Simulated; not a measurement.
# 4-layer arsenene (AB) in a perpendicular field

Aim: how the 4-layer arsenene (AB) screens a field along its normal, and what the field does to its bands. A positive field points along +c.

Calculated with an electronic-structure code; plane-wave DFT, LDA, built-in PAW, in the first sound run; inputs show where later runs differ.

## 1. Starting point

The cell holds 8 atoms: 8 As. Its edges and angles: a = 3.610 Å, b = 3.610 Å, c = 60.200 Å, α = 90.0°, β = 90.0°, γ = 120.0°. Regions: layer 1: arsenene, 2 atoms (2 As); layer 2: arsenene, 2 atoms (2 As); layer 3: arsenene, 2 atoms (2 As); layer 4: arsenene, 2 atoms (2 As). Vacuum lies along c.

## 2. Relaxation

The starting cell is a guess, so the in-plane lattice and the atoms are relaxed first, with the slab cut off from its images along the normal.

Contents of input.yaml:

```yaml
crystal:
  lattice:
    - [3.61, 0.0, 0.0]
    - [-1.805, 3.1263517077, 0.0]
    - [0.0, 0.0, 60.2000000021]
  atoms:
    - { symbol: As, position: [0.6666666667, 0.3333333333, 0.3787375415] }
    - { symbol: As, position: [0.3333333333, 0.6666666667, 0.4019933555] }
    - { symbol: As, position: [0.0, 0.0, 0.4518272425] }
    - { symbol: As, position: [0.6666666667, 0.3333333333, 0.4750830565] }
    - { symbol: As, position: [0.6666666667, 0.3333333333, 0.5249169435] }
    - { symbol: As, position: [0.3333333333, 0.6666666667, 0.5481727575] }
    - { symbol: As, position: [0.0, 0.0, 0.5980066445] }
    - { symbol: As, position: [0.6666666667, 0.3333333333, 0.6212624585] }
  periodic: [true, true, false]
kpoints:
  mp_grid: { grid: [12, 12, 1] }
hamiltonian:
  xc: lda
scf:
  occupations: { method: fermi_dirac, width: 0.05 }
  convergence: { dr2_threshold: 1.0e-09 }
relax:
  f_tol: 0.004
  max_steps: 90
  cell: {}
output:
  write_potential: true
  write_density: true
  volumetric_format: npy
```

Launch:

```bash
$ dft run input.yaml --threads 8 --pin off --max-ram 12288MiB --backend cpu --events-out ev --progress --plain --runs-dir out
```

Numbers of over 12 decimals in the logs are rounded to 6 here.

Output:

```text
Warning: relax.cell: scf.convergence.dr2_threshold = 1e-9 eV is looser than the 1.32196443874e-10 eV advised for a relaxation that steers and ends on the stress (1e-10 eV for each atom of the cell: 8, times the square of relax.cell.stress_2d_tol = 0.05 N/m over 24.6 Å (the atoms' height at the walk's start and 5 Å past either face), 2.033e-2 GPa, over a crystal's default 0.05). What an SCF threshold leaves in a stress goes as its square root, and in the free energy as the threshold itself, and one threshold admits the most on a small cell: [figures from the program's tests cut] Set scf.convergence.dr2_threshold to 1.32196443874e-10 eV or tighter. [rest of the remark cut]
Engine: dft, aarch64-unknown-linux-gnu
Pseudopotentials: kind: paw
Pseudopotential: As, paw, valence charge 15, recommended cutoff 420 eV (normal), As.paw
Functional definition: SPW92
  exchange = slater_x
  correlation = pw_c
Crystal: 8 atoms, lattice volume = 679.425 Å³
Basis set: ecut = 420 eV, 13089 PW (Γ)
Bands: 72, of which v1, the nominal top of the filled ones, is band 60 counted from 1 (59 counted from 0)
Symmetry: 12 space group operations
Space group: P-3m1 (ITA 164), of the structure as read, at distance tolerance 8.8e-5 Å
k-points: 19 of 144
Non-local potential: As, projectors of the file, l = 0: 2, l = 1: 2, l = 2: 3, l = 3: 1
PAW form: soft (Blöchl's): semilocal exchange-correlation on the pseudo side does not see the compensation charge
PAW frozen core: As, regenerated for the run's functional, and the local potential with it (the file was generated under x = pbe(κ = 0.804, μ = 0.219515), c = pbe(β = 0.066725))
PAW one-centre angular grid: As, 590 points (default); XC on 64 Gauss nodes
Initial density: superposition of atomic densities (neutral atoms: chi_scale 0, normalization atom), corrected by the library's trained network
Initial wavefunctions: pseudopotential atomic-orbital guess
Functional: x = slater, c = lda
SCF iter   1: F=—  HF=-38188.284234 eV  |F-HF|=—  |Δ(HF+E_count)|=         —  Δρ=2.52e-3  dr2=7.24e-2  ethr=1.77e-3  ⟨swp⟩=10.9  Hψ=6409  notcnv=0  defer=9
preconditioner: auto → LDOS  [insulator: Δε(μ)=0.149 eV  Ē_g=8.779 eV  σ=0.050 eV  W_gap=0.53  n_scr=80 (ndim 8)  ℏωp=9.0 eV  f_vac=0.697  D(μ)=0.83/eV (n_scr^D=8)  ε∞_Penn≈2.1  β→1.0]
SCF iter   2: F=—  HF=-38188.287836 eV  |F-HF|=—  |Δ(HF+E_count)|=   3.60e-3  Δρ=1.79e-3  dr2=2.02e-1  ethr=6.03e-5  ⟨swp⟩=3.8  Hψ=3315  notcnv=0  defer=53
SCF iter   3: F=—  HF=-38188.275971 eV  |F-HF|=—  |Δ(HF+E_count)|=   1.19e-2  Δρ=1.26e-3  dr2=9.45e-2  ethr=6.03e-5  ⟨swp⟩=3.1  Hψ=2175  notcnv=0  defer=53
SCF iter   4: F=—  HF=-38188.265940 eV  |F-HF|=—  |Δ(HF+E_count)|=   1.00e-2  Δρ=3.20e-4  dr2=6.04e-3  ethr=6.03e-5  ⟨swp⟩=2.2  Hψ=1695  notcnv=0  defer=53
SCF iter   5: F=—  HF=-38188.265025 eV  |F-HF|=—  |Δ(HF+E_count)|=   9.14e-4  Δρ=8.69e-5  dr2=4.01e-4  ethr=5.03e-6  ⟨swp⟩=2.7  Hψ=1743  notcnv=0  defer=53
SCF iter   6: F=—  HF=-38188.264972 eV  |F-HF|=—  |Δ(HF+E_count)|=   5.32e-5  Δρ=2.03e-5  dr2=8.38e-6  ethr=3.34e-7  ⟨swp⟩=3.0  Hψ=1847  notcnv=0  defer=53
SCF iter   7: F=—  HF=-38188.265065 eV  |F-HF|=—  |Δ(HF+E_count)|=   9.27e-5  Δρ=3.18e-6  dr2=1.77e-7  ethr=6.98e-9  ⟨swp⟩=3.6  Hψ=2909  notcnv=0  defer=53
SCF iter   8: F=—  HF=-38188.265065 eV  |F-HF|=—  |Δ(HF+E_count)|=   3.48e-8  Δρ=9.62e-7  dr2=7.85e-9  ethr=1.48e-10  ⟨swp⟩=2.9  Hψ=2593  notcnv=0  defer=53
SCF iter   9: F=-38188.265065 eV  HF=-38188.265065 eV  |F-HF|=2.62e-10  |Δ(HF+E_count)|=   1.17e-9  Δρ=2.15e-7  dr2=3.49e-10  ethr=1.00e-12  ⟨swp⟩=11.4  Hψ=9657  notcnv=0
SCF 1 converged in 9 iterations: F = -38188.265065 eV  dr2 = 3.49e-10
  greatest PAW one-centre occupation: 0.999 electrons in one spin orbital (limit 2), on the As atom at site 5 (counted from 0), in its partial waves of l = 2
relax step   1: F+E_penalty+E_count = -38188.26506489 eV  Δ(F+E_penalty+E_count) = +0.000e0 eV  max|allowed force component| = 8.683e-1 eV/Å  Δτ_max = 0.0000 Å  P = -4.595 N/m  Ω = 679.425 Å³  fix = [c, alpha, beta]  reactions: c -0.000 N/m  (9 SCF iters, accepted)
Crystal: 8 atoms, lattice volume = 673.138 Å³
Basis set: ecut = 420 eV, 12933 PW (Γ)
Initial density: handed on by an earlier stage of this run
Initial wavefunctions: those handed on with the density
iter 1 solved again at ethr=7.63e-5 eV; its pass at ethr=3.10e-3 eV (dr2=9.16e-2 eV) is discarded
SCF iter   1: F=—  HF=-38188.482882 eV  |F-HF|=—  |Δ(HF+E_count)|=         —  Δρ=4.97e-3  dr2=9.15e-2  ethr=7.63e-5  ⟨swp⟩=2.5  Hψ=6760  notcnv=0
preconditioner: auto → LDOS  [insulator: Δε(μ)=0.120 eV  Ē_g=9.019 eV  σ=0.050 eV  W_gap=0.53  n_scr=80 (ndim 8)  ℏωp=9.1 eV  f_vac=0.701  D(μ)=0.73/eV (n_scr^D=8)  ε∞_Penn≈2.0  β→1.0]
SCF iter   2: F=—  HF=-38188.492889 eV  |F-HF|=—  |Δ(HF+E_count)|=   1.00e-2  Δρ=1.80e-3  dr2=1.60e-1  ethr=7.62e-5  ⟨swp⟩=3.8  Hψ=2822  notcnv=0
SCF iter   3: F=—  HF=-38188.484180 eV  |F-HF|=—  |Δ(HF+E_count)|=   8.71e-3  Δρ=1.48e-3  dr2=1.21e-1  ethr=7.62e-5  ⟨swp⟩=4.0  Hψ=2376  notcnv=0
SCF iter   4: F=—  HF=-38188.471197 eV  |F-HF|=—  |Δ(HF+E_count)|=   1.30e-2  Δρ=5.55e-4  dr2=1.59e-2  ethr=7.62e-5  ⟨swp⟩=2.4  Hψ=1794  notcnv=0
SCF iter   5: F=—  HF=-38188.468849 eV  |F-HF|=—  |Δ(HF+E_count)|=   2.35e-3  Δρ=1.75e-4  dr2=1.61e-3  ethr=1.33e-5  ⟨swp⟩=2.2  Hψ=1779  notcnv=0
SCF iter   6: F=—  HF=-38188.468616 eV  |F-HF|=—  |Δ(HF+E_count)|=   2.33e-4  Δρ=3.93e-5  dr2=5.15e-5  ethr=1.34e-6  ⟨swp⟩=2.4  Hψ=1853  notcnv=0
SCF iter   7: F=—  HF=-38188.468604 eV  |F-HF|=—  |Δ(HF+E_count)|=   1.12e-5  Δρ=6.14e-6  dr2=7.93e-7  ethr=4.29e-8  ⟨swp⟩=2.9  Hψ=1904  notcnv=0
SCF iter   8: F=—  HF=-38188.468698 eV  |F-HF|=—  |Δ(HF+E_count)|=   9.40e-5  Δρ=2.30e-6  dr2=3.14e-8  ethr=6.61e-10  ⟨swp⟩=3.1  Hψ=2738  notcnv=0
SCF iter   9: F=—  HF=-38188.468698 eV  |F-HF|=—  |Δ(HF+E_count)|=   2.38e-8  Δρ=4.69e-7  dr2=2.54e-9  ethr=2.61e-11  ⟨swp⟩=3.1  Hψ=2395  notcnv=0
SCF iter  10: F=-38188.468698 eV  HF=-38188.468698 eV  |F-HF|=1.38e-10  |Δ(HF+E_count)|=   1.43e-9  Δρ=9.42e-8  dr2=1.40e-10  ethr=1.00e-12  ⟨swp⟩=10.7  Hψ=8920  notcnv=0
SCF 2 converged in 10 iterations: F = -38188.468698 eV  dr2 = 1.40e-10
relax step   2: F+E_penalty+E_count = -38188.46869849 eV  Δ(F+E_penalty+E_count) = -2.036e-1 eV  max|allowed force component| = 3.905e-1 eV/Å  Δτ_max = 0.1945 Å  P = -0.514 N/m  Ω = 673.138 Å³  energy of the carried Pulay correction = +3.147e-4 eV  fix = [c, alpha, beta]  reactions: c -0.000 N/m  (10 SCF iters, accepted)
Crystal: 8 atoms, lattice volume = 670.817 Å³
Basis set: ecut = 420 eV, 12879 PW (Γ)
[...]
relax step   4: F+E_penalty+E_count = -38188.63263197 eV  Δ(F+E_penalty+E_count) = -4.832e-2 eV  max|allowed force component| = 5.615e-2 eV/Å  Δτ_max = 0.1985 Å  P = +2.116 N/m  Ω = 672.451 Å³  energy of the carried Pulay correction = +3.493e-4 eV  fix = [c, alpha, beta]  reactions: c +0.000 N/m  (10 SCF iters, accepted)
[...]
relax step   5: F+E_penalty+E_count = -38188.64747803 eV  Δ(F+E_penalty+E_count) = -1.485e-2 eV  max|allowed force component| = 1.271e-1 eV/Å  Δτ_max = 0.1516 Å  P = +1.086 N/m  Ω = 683.283 Å³  energy of the carried Pulay correction = -1.917e-4 eV  fix = [c, alpha, beta]  reactions: c +0.000 N/m  (9 SCF iters, accepted)
[...]
relax step   6: F+E_penalty+E_count = -38188.66492338 eV  Δ(F+E_penalty+E_count) = -1.745e-2 eV  max|allowed force component| = 5.956e-2 eV/Å  Δτ_max = 0.0896 Å  P = +0.004 N/m  Ω = 687.715 Å³  energy of the carried Pulay correction = -4.106e-4 eV  fix = [c, alpha, beta]  reactions: c +0.000 N/m  (9 SCF iters, accepted)
[...]
relax step   7: F+E_penalty+E_count = -38188.67074342 eV  Δ(F+E_penalty+E_count) = -5.820e-3 eV  max|allowed force component| = 6.043e-2 eV/Å  Δτ_max = 0.0996 Å  P = -0.115 N/m  Ω = 688.928 Å³  energy of the carried Pulay correction = -4.702e-4 eV  fix = [c, alpha, beta]  reactions: c -0.000 N/m  (10 SCF iters, accepted)
[...]
relax step   8: F+E_penalty+E_count = -38188.67156240 eV  Δ(F+E_penalty+E_count) = -8.190e-4 eV  max|allowed force component| = 8.328e-3 eV/Å  Δτ_max = 0.0083 Å  P = -0.062 N/m  Ω = 688.174 Å³  energy of the carried Pulay correction = -4.331e-4 eV  fix = [c, alpha, beta]  reactions: c -0.000 N/m  (7 SCF iters, accepted)
[...]
relax step   9: F+E_penalty+E_count = -38188.67159665 eV  Δ(F+E_penalty+E_count) = -3.424e-5 eV  max|allowed force component| = 3.974e-4 eV/Å  Δτ_max = 0.0042 Å  P = +0.010 N/m  Ω = 688.037 Å³  energy of the carried Pulay correction = -4.264e-4 eV  fix = [c, alpha, beta]  reactions: c +0.000 N/m  (7 SCF iters, accepted)
Initial wavefunctions: pseudopotential atomic-orbital guess (no wavefunctions were taken with the density)
iter 1 solved again at ethr=1.89e-7 eV; its pass at ethr=3.10e-3 eV (dr2=2.27e-4 eV) is discarded
SCF iter   1: F=—  HF=-38188.671856 eV  |F-HF|=—  |Δ(HF+E_count)|=         —  Δρ=8.25e-6  dr2=4.77e-8  ethr=1.89e-7  ⟨swp⟩=5.9  Hψ=11711  notcnv=0
eigensolver tolerance schedule: the retry pair's looser diagonalisation over-reported the residual by 4758.78 of it (diagonalisation noise at 0.41 of the residual, at the tolerance the schedule requests for it); recorded, not acted on — ethr = c·dr2/N_el stays at c = 1.0e-1
SCF iter   2: F=—  HF=-38188.672039 eV  |F-HF|=—  |Δ(HF+E_count)|=   1.83e-4  Δρ=2.48e-6  dr2=5.26e-8  ethr=3.98e-11  ⟨swp⟩=5.0  Hψ=4338  notcnv=0
SCF iter   3: F=—  HF=-38188.672038 eV  |F-HF|=—  |Δ(HF+E_count)|=   1.57e-6  Δρ=7.94e-7  dr2=7.95e-9  ethr=3.98e-11  ⟨swp⟩=2.4  Hψ=2571  notcnv=0
SCF iter   4: F=—  HF=-38188.672039 eV  |F-HF|=—  |Δ(HF+E_count)|=   1.41e-6  Δρ=5.29e-7  dr2=1.59e-8  ethr=6.62e-12  ⟨swp⟩=3.0  Hψ=2796  notcnv=0
SCF iter   5: F=-38188.672039 eV  HF=-38188.672039 eV  |F-HF|=1.14e-9  |Δ(HF+E_count)|=   4.18e-8  Δρ=8.70e-8  dr2=1.60e-10  ethr=1.00e-12  ⟨swp⟩=13.4  Hψ=10920  notcnv=0
SCF 10 converged in 5 iterations: F = -38188.672039 eV  dr2 = 1.60e-10
relax step  10: F+E_penalty+E_count = -38188.67203922 eV  Δ(F+E_penalty+E_count) = -4.426e-4 eV  max|allowed force component| = 3.801e-4 eV/Å  Δτ_max = 0.0000 Å  P = +0.014 N/m  Ω = 688.037 Å³  fix = [c, alpha, beta]  reactions: c +0.000 N/m  stress off target by 1.45e-2 N/m on what of the cell is left free  SCF on the basis re-selected at this cell (its energy is not comparable with the rows above)  (5 SCF iters)
basis re-selected at this cell: Δ(F+E_penalty+E_count) = -4.426e-4 eV, ΔP = +0.004 N/m vs the last step (what re-selecting the basis moved, of the pressure what is left beyond the Pulay correction that the steps carried, after the strain that the cell walked since its last selection, with what the two solves' SCF thresholds leave and, on support functions, any second-order correction that the steps lacked; it is no m [...]
WARN: The output density's exchange-correlation potential varies sharply where the density is thin. Do not read a vacuum level from v_tot or v_xc, or from such a field of the output density. On a cell that repeats whose density bears no net charge and no dipole along the vacuum's axis use v_es (v_loc + v_h of the components); under efield.dipole_correction with no amplitude use v_es + v_field, which holds any externa [...]
SCF converged after 5 iterations
Free energy (F): -38188.672039 eV
Harris-Foulkes:  -38188.672039 eV  (|F-HF|=1.14e-9)
Internal energy: -38188.664731 eV  (E = F + TS)
E sigma→0 (E₀):  -38188.668385 eV
Entropy (-TS):   -0.007308 eV (-0.914 meV/atom)
Fermi energy:    -4.426089 eV
--- Per-component energies (eV) ---
  E_band       = -3714.779267
  E_kinetic    = 827.457396
  E_local      = -1132621.117958  (includes V_loc(G=0)·N_el)
  E_nonlocal   = -5323.275901
  E_hartree    = 566108.396880
  E_xc         = -632.757191
  E_vxc        = -637.517949  (∫ρ·V_xc dr)
  E_paw        = -14024.705848  (= ΣΔE_a)
  E_vpaw       = 1822.874678  (= ΣTr[D̂ρ^β])
  E_aug_tail   = 0.000059  (compensation charges beyond the density's cutoff)
  E_ewald      = 547460.735991
  E_core_change = 16.601840  (= ΣΔE_core)
  E_smearing   = -0.007308  (= −TS)
  E_closure    = 0.000000  (closes the sum)
  Σ components = -38188.672039   (vs F -38188.672039, Δ=0.00e0)
--- Forces (eV/Å), atoms counted from 1 ---
  atom   1  As     0.00000000     0.00000000    -0.00018804
  atom   2  As     0.00000000    -0.00000000     0.00038014
  atom   3  As    -0.00000000     0.00000000     0.00021719
  atom   4  As     0.00000000    -0.00000000    -0.00018936
  atom   5  As     0.00000000     0.00000000     0.00018936
  atom   6  As     0.00000000    -0.00000000    -0.00021719
  atom   7  As     0.00000000     0.00000000    -0.00038014
  atom   8  As    -0.00000000    -0.00000000     0.00018804
  max |Σ_I F_I| component: 5.78e-19 eV/Å
--- 2D stress c σ (N/m, compression-positive) ---
        0.014498      -0.000000      -0.000000
       -0.000000       0.014498      -0.000000
       -0.000000      -0.000000       0.000000
  P = ½ c Tr σ = 0.0145 N/m
--- Band table (eV; the first three rows and the last of 19) ---
  k-point 0: bands = [... 56 lower, -5.9262, -5.9262, -5.1679, -4.4958, -4.3349, -3.7935, -3.0501, -3.0501, ... 8 higher]
  k-point 1: bands = [... 56 lower, -6.0283, -6.0169, -4.6440, -4.1101, -3.8376, -3.5528, -3.0757, -2.9286, ... 8 higher]
  k-point 2: bands = [... 56 lower, -6.3622, -6.0344, -5.1631, -4.9730, -3.6712, -3.3629, -2.6339, -2.4776, ... 8 higher]
  k-point 18: bands = [... 56 lower, -7.7786, -7.7786, -7.3472, -6.6661, -3.4692, -3.4692, -2.9866, -2.9866, ... 8 higher]
  the weakly bound empty levels are not read free of the cell's end (no_gap_told)
--- Relaxed structure (9 steps of the walk, 9 accepted, 1 SCFs on fresh bases) ---
  F+E_penalty+E_count = -38188.67203922 eV   max|allowed force component| = 3.801e-4 eV/Å   (the final SCF, on the basis selected at the relaxed cell)
  cell:  # Å, volume = 688.0371 Å³
    - [3.632807, 0.0, 0]
    - [-1.816404, 3.146103, 0]
    - [0, 0, 60.2000000021]
  atoms:
    - { symbol: As, position: [0.666667, 0.333333, 0.391372] }
    - { symbol: As, position: [0.333333, 0.666667, 0.413424] }
    - { symbol: As, position: [-6.883342538665249e-19, 1.3877787809430044e-17, 0.449396] }
    - { symbol: As, position: [0.666667, 0.333333, 0.471462] }
    - { symbol: As, position: [0.666667, 0.333333, 0.528538] }
    - { symbol: As, position: [0.333333, 0.666667, 0.550604] }
    - { symbol: As, position: [-1.1795947511438712e-17, 1.3877787809430044e-17, 0.586576] }
    - { symbol: As, position: [0.666667, 0.333333, 0.608628] }
```

The job ended after 2.2 min (8 threads of Arm Neoverse N1, shared host; peak memory 2.5 GiB; 17 min of CPU time).

Relaxation path:

```tsv
step	energy less that of the first step (eV)	largest force component (eV/Å)	volume (Å³)
1	0.0000	0.8683	679.43
2	-0.2036	0.3905	673.14
3	-0.3193	0.1902	670.82
4	-0.3676	0.0561	672.45
5	-0.3824	0.1271	683.28
6	-0.3999	0.0596	687.72
7	-0.4057	0.0604	688.93
8	-0.4065	0.0083	688.17
9	-0.4065	0.0004	688.04
10*	-0.4070	0.0004	688.04
```

Relaxation steps marked * repeat the geometry before them on a plane-wave basis chosen anew for their cell, so energy and pressure can jump there.

The run keeps the 12 symmetry operations that it works with, so distortions that break them were not tested.

```tsv
cell as run	before	after	change
a (Å)	3.610	3.633	+0.6 %
b (Å)	3.610	3.633	+0.6 %
```

The atoms that moved most (Å, along periodic axes as changes of fractional coordinates times the final cell, across vacuum about the mean position):

```tsv
atom	dx	dy	dz	length
As1	0.000	0.000	0.761	0.761
As8	0.000	0.000	-0.761	0.761
As2	0.000	0.000	0.688	0.688
As7	0.000	0.000	-0.688	0.688
As5	0.000	0.000	0.218	0.218
As4	0.000	0.000	-0.218	0.218
As3	0.000	0.000	-0.146	0.146
As6	0.000	0.000	0.146	0.146
```

Numbers from this step:

```
energy at zero smearing : -38188.6684 eV
```

The lattice constant a goes from 3.610 to 3.633 Å.

(Continued in part 2 of 4.)

[Logs are printed without paths, hosts, clocks, repeated set-up lines and the standing remarks that a program may print on its own settings, such as how far it seeks lower states.]

[Hosts, paths, dates, database ids (printed as entryN), source tags and the programs' standing remarks are cut or masked in the printed files.]

[Maps of the electrostatic potential energy from the program leave out the sawtooth potential of an applied field or a dipole correction, so their vacuum need not be flat; planar profiles and work functions include it.]
